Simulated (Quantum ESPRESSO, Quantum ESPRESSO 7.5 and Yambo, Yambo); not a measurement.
## How the form of the self-energy moves the gap of MgI2 (1T monolayer)

How much does the gap of MgI2 (1T monolayer) depend on the approximation to the self-energy?

Calculated with Quantum ESPRESSO 7.5 and Yambo 5.3.0; PBE and many-body steps on it, plane waves.

## 1. Starting point

The cell holds 3 atoms: 1 Mg and 2 I. Cell: a = 4.208 Å, b = 4.208 Å, c = 16.000 Å, α = 90.0°, β = 90.0°, γ = 120.0°. Vacuum lies along c.

The structure was relaxed with PBE. The runs that relaxed it are not among those shown. Spin-orbit coupling is left out unless a step names it.

## 2. Empty states on the mesh, 6×6×1 mesh, 356 bands

This step: Quantum ESPRESSO 7.5; DFT, PBE, plane waves, norm-conserving pseudopotentials.

The sums over transitions need many empty states on a uniform mesh; this step solves for them.

File pw.in:

```
&control
  calculation = 'nscf'
  prefix = 'x'
  outdir = 'o'
  pseudo_dir = 'pseudo'
/
&system
  ibrav = 0
  nat = 3
  ntyp = 2
  ecutwfc = 76.0
  nbnd = 356
  force_symmorphic = .true.
/
&electrons
  conv_thr = 1e-9
  electron_maxstep = 80
  diago_full_acc = .true.
  diago_thr_init = 5e-6
/
ATOMIC_SPECIES
  Mg 24.305 Mg.upf
  I 126.9 I.upf
CELL_PARAMETERS angstrom
  4.2075425951 0.0000000002 0.0000000000
  -2.1037712978 3.6438387748 0.0000000000
  0.0000000000 0.0000000000 16.0000000000
ATOMIC_POSITIONS crystal
  Mg 0.0000000000 0.0000000000 0.5000000000
  I 0.3333333333 0.6666666667 0.6046917629
  I 0.6666666667 0.3333333333 0.3953082371
K_POINTS automatic
  6 6 1 0 0 0
```

Command:

```console
$ OMP_NUM_THREADS=1 mpirun -n 4 pw.x -nk 4 -in pw.in > pw.out
```

Output:

```text
Program PWSCF v.7.5 starts

     This program is part of the open-source Quantum ESPRESSO suite
     for quantum simulation of materials; please cite
         "P. Giannozzi et al., J. Phys.:Condens. Matter 21 395502 (2009);
         "P. Giannozzi et al., J. Phys.:Condens. Matter 29 465901 (2017);
         "P. Giannozzi et al., J. Chem. Phys. 152 154105 (2020);
     in publications or presentations arising from this work. More details at

     Atomic positions and unit cell read from directory:
     o/x.save/

     Message from routine setup:
[...]
18.2107  18.4250  19.1131  19.5234  20.0187  20.3310  20.6016  20.9957
     [... 33 further rows ...]
    67.2862  67.2897  67.5981  67.6018  67.7825  67.8972  67.9216  67.9891
    68.0302  68.1217  68.1536  68.3011

          k = 0.0000-0.5774 0.0000 ( 18536 PWs)   bands (ev):

     [... further k-points ...]

     highest occupied, lowest unoccupied level (ev):    -1.4034    2.2619

     XML data file, pseudopotentials, collected wavefunctions

=------------------------------------------------------------------------------=
   JOB DONE.
=------------------------------------------------------------------------------=
```

Elapsed: 4.2 min, on 4 MPI ranks of Arm Neoverse V1, shared host; peak memory 2.5 GiB.

This step gave:

```yaml
gap: 3.665 eV
k_of_the_valence_top: 0, 0, 0
k_of_the_conduction_bottom: 0, -0.5, 0
least_direct_gap: 3.979 eV
k_points_computed: 7
lowest_point_of_the_top_converged_band_above_the_valence_top: 69.0914 eV
```

On this mesh the gap is 3.665 eV.

The density comes from a self-consistent run that is not shown.

## 3. Conversion and set-up

This step: Yambo 5.3.0; conversion and set-up on PBE, plane waves, norm-conserving pseudopotentials.

The states are converted to the many-body program's format and the q mesh is built.

Command:

```console
$ (cd o/x.save; p2y > p2y.log; mv SAVE ../..); yambo > setup.log
```

Output:

```text
 Yambo, version 5.3.0

 [02] CORE Variables Setup
 =========================

  [02.01] Unit cells
  ==================

  Cell kind             :  HCP
  Atoms in the cell     :  Mg  I
  number of Mg atoms    :  1
  number of I  atoms    :  2

  List of atomic masses
  Mass of Mg    :  24.30500
  Mass of I     :  126.9000

  List of atomic coordinates    : [cc]
  Mg1       :   0.00000   0.00000  15.11781  order 1
  I1       : -0.71251E-09   4.5906       18.283      order 2
  I2       :   3.97555   2.29529  11.95239  order 3

[...]
BZ  Q-points                                      :   36

 K/Q-points units:
 rlu = crystal or reduced units; cc = cartesian coordinates; iku = interal k-units

 Q [1]          [rlu]:  0.000000  0.000000  0.000000
 Q [2]          [rlu]:  0.40333E-17  0.16667       0.0000
 Q [3]          [rlu]:  0.80666E-17  0.33333       0.0000
 Q [4]          [rlu]: -0.12100E-16 -0.50000       0.0000
 Q [5]          [rlu]:  0.166667  0.166667  0.000000
 Q [6]          [rlu]:  0.166667  0.333333  0.000000
 Q [7]          [rlu]:  0.333333  0.333333  0.000000

  [03.01] X indexes
  =================

   [03.01.01] Sigma indexes
   ========================

 [06] Game Over & Game summary
```

Hardware: 1 MPI rank.

## 4. G0W0, Godby-Needs plasmon pole

Now the one-shot GW correction: screening in the RPA, then the self-energy of the levels asked for.

This step: G0W0 on PBE, plane waves, norm-conserving pseudopotentials.

File gw2.in:

```
HF_and_locXC
gw0
dyson
ppa
em1d
rim_cut
rim_w
RandQpts= 3000000
RandGvec= 100 RL
CUTGeo= "slab z"
RandGvecW= 9 RL
EXXRLvcs= 76 Ry
VXCRLvcs= 304 Ry
Chimod= "HARTREE"
% BndsRnXp
 1 | 181 |
%
NGsBlkXp= 8 Ry
% LongDrXp
 1 | 1 | 0 |
%
% GbndRnge
 1 | 181 |
%
DysSolver= "n"
ExtendOut
PPAPntXp= 27.21138 eV
% QPkrange
 1 | 1 | 29 | 32 |
 4 | 4 | 29 | 32 |
%
```

Command:

```console
$ OMP_NUM_THREADS=1 mpirun -n 4 yambo -F gw2.in -J gw2 -C gw2 > gw2.log
```

Output:

```text
 Yambo, version 5.3.0

 [02] CORE Variables Setup
 =========================

  [... cell, symmetries and grids as in the set-up ...]

  [02.05] Energies & Occupations
  ==============================

  [X] === General ===
  [X] Electronic Temperature                        :  0.000000  0.000000 [eV K]
  [X] Bosonic    Temperature                        :  0.000000  0.000000 [eV K]
  [X] Finite Temperature mode                       : no
  [X] El. density                                   :  0.24459E+24 [cm-3]
  [X] Fermi Level                                   : -1.403412 [eV]

  [X] === Gaps and Widths ===
  [X] Conduction Band Min                           :  3.665263 [eV]
  [X] Valence Band Max                              :  0.000000 [eV]
  [X] Filled Bands                                  :  30
  [X] Empty Bands                                   :    31   356
  [X] Direct Gap                                    :  3.979035 [eV]
  [X] Direct Gap localized at k                     :  1
  [X] Indirect Gap                                  :  3.665263 [eV]
  [X] Indirect Gap between kpts                     :   1   4
  [X] Last valence band width                       :  0.671967 [eV]
  [X] 1st conduction band width                     :  1.070350 [eV]

 [03] Transferred momenta grid and indexing
 ==========================================

 IBZ Q-points                                      :   7
 BZ  Q-points                                      :   36

 K/Q-points units:
 rlu = crystal or reduced units; cc = cartesian coordinates; iku = interal k-units

 Q [1]          [rlu]:  0.000000  0.000000  0.000000
 Q [2]          [rlu]:  0.40333E-17  0.16667       0.0000
 Q [3]          [rlu]:  0.80666E-17  0.33333       0.0000
 Q [4]          [rlu]: -0.12100E-16 -0.50000       0.0000
 Q [5]          [rlu]:  0.166667  0.166667  0.000000
 Q [6]          [rlu]:  0.166667  0.333333  0.000000
 Q [7]          [rlu]:  0.333333  0.333333  0.000000

 [04] Coloumb potential Random Integration (RIM)
 ===============================================

 Performing RIM of v_slab

  [04.01] RIM initialization
  ==========================

  * Diagonal components only detected *

  8 x (sBL volume)        :  0.033298 [a.u.]
  sBZ random points       :  3000000
  Points outside the sBZ  :  24000829
  RL volume               :  0.149843 [a.u.]
  Integrated volume       :  0.149837 [a.u.]

  [04.02] RIM integrals
  =====================

  Gamma point sphere radius             :  0.035709 [a.u.]
  Points outside the sphere             :  2398884
  [Int_sBZ(q=0) 1/q^2]*(Vol_sBZ)^(-1/3) =:  7.474062
                                 should be <:  7.795600

  Summary of Coulomb integrals for non-metallic bands |Q|[au] RIM/Bare

  Q [1] 0.100000E-4 0.958754 * Q [2] 0.152079 0.990823
  Q [5] 0.263409 1.022660 * Q [3] 0.304159 1.022159
  Q [6] 0.402364 1.017226 * Q [4] 0.456238 1.014482
  Q [7] 0.526819 1.011227
  Non-periodic chartesian directions : none
  Optical renormalization            :  30.23562 [au]
  Polarizability dimension           : length

 [05] Coloumb potential CutOffslab
 =================================

 Cut directionsZ
 Slab Cutoff:Z
 Symmetry test passed : yes

 [WARNING] [Xp] User bands 1-181 break level degeneracy

 [06] Dipoles
 ============

  [06.01] Setup: observables and procedures
  =========================================

  [WARNING] [x,Vnl] slows the Dipoles computation. To neglect it rename the ns.kb_pp file

 [07] Dynamic Dielectric Matrix (PPA)
 ====================================

 [WR./gw2//ndb.pp]---------------------------------------------------------------
  Brillouin Zone Q/K grids (IBZ/BZ)                :    7   36    7   36
  RL vectors                                       :  21779 [WF]
  Coulomb cutoff potential                         : slab z
  Electronic Temperature                           :  0.000000 [K]
  Bosonic    Temperature                           :  0.000000 [K]
[...]
RL vectors in the sum                            :  21779
  [r,Vnl] included                                 : yes
  Field direction                                  :  0.707107E-5  0.707107E-5   0.00000
  BZ energy Double Grid                            : no
  BZ energy DbGd points                            : 0
  BZ Q point size factor                           : -1.000000
  X Optical Averaged directions                    : none

 [08] Local Exchange-Correlation + Non-Local Fock
 ================================================

 [VXC] Plane waves :  148115
 [EXS] Plane waves :  18431

 QP @ state[ 1 ] K range:  1  1
 QP @ state[ 1 ] b range:   29   32
 QP @ state[ 2 ] K range:   4   4
 QP @ state[ 2 ] b range:   29   32

 [xc] Functional : Perdew, Burke & Ernzerhof(X)+Perdew, Burke & Ernzerhof(C)
 [xc] LIBXC used to calculate xc functional
  PP Number of Atomic Species                      :  2
  NLCC RL compoments                               :  148115
  PP Number of Atomic Species                      :  2
  NLCC RL compoments                               :  148115

 [xc] E_xc :  -51.63343 [Ha]
      E_xc :  -103.2669 [Ry]

  Local XC kind (lXC) : Perdew, Burke & Ernzerhof(X)+Perdew, Burke & Ernzerhof(C)
  Non-Local XC kind (nlXC) : Hartree-Fock

  Corrections @ K [1] :  [eV]
 <29|nlXC|29> = -16.54534 -0.66382E-17 <29|lXC|29> = -13.82048  0.18882E-15
 <30|nlXC|30> = -16.54529  0.24104E-17 <30|lXC|30> = -13.82048 -0.37763E-15
 <31|nlXC|31> = -5.758099 -0.20153E-18 <31|lXC|31> = -9.514106 -0.37763E-15
 <32|nlXC|32> = -4.904980  0.54718E-18 <32|lXC|32> = -8.904741  0.28323E-15

  Corrections @ K [4] :  [eV]
 <29|nlXC|29> = -16.01394  0.27719E-17 <29|lXC|29> = -12.92482 -0.47204E-16
 <30|nlXC|30> = -16.30376 -0.22452E-17 <30|lXC|30> = -13.39132  0.23602E-16
 <31|nlXC|31> = -5.720157  0.13837E-17 <31|lXC|31> = -9.602717  0.22940E-27
 <32|nlXC|32> = -4.763227  0.10506E-18 <32|lXC|32> = -8.729523  0.70806E-16

 [09] Dyson equation: Newton solver
 ==================================

  [09.01] RIM-W interpolation
  ===========================

  [WARNING] RIM-W works only for 2D semiconductors with slab cutoff
  Found compatible q grid: 2D
  q_min[ 1 ]:  0.16667      0.37797E-11   0.0000     [rlu]
   0.166667  0.083333  0.000000 [iku]
  q_min[ 2 ]:  0.40333E-17  0.16667       0.0000     [rlu]
  -0.91479E-11  0.16667       0.0000     [iku]
  G-vectors :   9
  G-vectors loaded:   61
  Number of interpolated frequencies:  2

  Evaluating coefficients q = 0
  Evaluating coefficients q = 0

  [09.02] RIM-W integrals
  =======================

  8 x (sBL volume)        :  0.033298 [a.u.]
  sBZ random points       :  3000000
  Points outside the sBZ  :  24000829
  RL volume               :  0.149843 [a.u.]
  Integrated volume       :  0.149837 [a.u.]

  [09.03] RIM integrals
  =====================

  Comparison between head Wc = W - v averages: < Wc > [au] RIM-W/RIM

   < -Wc [Q = 1] > 0.172109E-1 0.119845E-4 * < -Wc [Q = 2] > 0.003910 0.003777
   < -Wc [Q = 3] > 0.806651E-3 0.794065E-3 * < -Wc [Q = 4] > 0.289880E-3 0.286825E-3
   < -Wc [Q = 5] > 0.001150 0.001131 * < -Wc [Q = 6] > 0.406875E-3 0.403172E-3
   < -Wc [Q = 7] > 0.205970E-3 0.205138E-3

  Comparison between head Wc = W - v averages: < Wc > [au] RIM-W/RIM

   < -Wc [G = 1,G`=0] > 0.172109E-1 0.119845E-4 * < -Wc [G = 2,G`=0] >-0.001241 0.000000
   < -Wc [G = 3,G`=0] >-0.001241 0.000000 * < -Wc [G = 4,G`=0] >-0.178513E-4  0.00000
   < -Wc [G = 5,G`=0] >-0.178424E-4  0.00000 * < -Wc [G = 6,G`=0] > 0.107228E-3  0.00000
   < -Wc [G = 7,G`=0] > 0.107219E-3  0.00000 * < -Wc [G = 8,G`=0] >-0.164474E-4  0.00000
   < -Wc [G = 9,G`=0] >-0.164467E-4  0.00000

 [10] G0W0 (W PPA)
 =================

 [  GW  ] Bands range     :    1  181
 [GW/PPA] G damping       :  0.100000 [eV]

 QP @ state[ 1 ] K range:  1  1
 QP @ state[ 1 ] b range:   29   32
 QP @ state[ 2 ] K range:   4   4
 QP @ state[ 2 ] b range:   29   32

  Sc/G bands                                       :    1  181
  Sc/G damping                                     :  0.100000 ev
  Sc bands terminator                              : no
  Sx RL components                                 :  18431

  QP @ state[ 1 ] K range                          :  1  1
  QP @ state[ 1 ] b range                          :   29   32
  QP @ state[ 2 ] K range                          :   4   4
  QP @ state[ 2 ] b range                          :   29   32
  GF energies kind                                 : Perdew, Burke & Ernzerhof(X)+Perdew, Burke & Ernzerhof(C)
  GF WF`s kind                                     : Perdew, Burke & Ernzerhof(X)+Perdew, Burke & Ernzerhof(C)
  Xs energies kind                                 : Perdew, Burke & Ernzerhof(X)+Perdew, Burke & Ernzerhof(C)
  Xs WF`s kind                                     : Perdew, Burke & Ernzerhof(X)+Perdew, Burke & Ernzerhof(C)

 [14] Game Over & Game summary
```

This step gave:

* G0W0 gap on the points computed: 5.927 eV
* starting gap on the mesh: 3.665 eV
* k of the valence top: 0, 0, 0
* k of the conduction bottom: 0, -0.5, 0
* least direct G0W0 gap on the computed points: 6.189 eV
* Z at the valence top: 0.8135
* Z at the conduction bottom: 0.8323

The gap on the mesh goes from 3.67 eV to 5.93 eV, a correction of +2.26 eV.

[end of part 1 of 2]

[Paths, hosts, dates, memory and timing lines, banners, echoed tables and standing remarks are left out of the program output.]

[Logs are printed without paths, hosts, clocks, repeated set-up lines and the standing remarks that a program may print on its own settings, such as how far it seeks lower states.]

[Runs of the session that timed out or met a known fault of the program may be left out.]

[Hosts, paths, dates, database ids (printed as entryN), source tags and the programs' standing remarks are cut or masked in the printed files.]
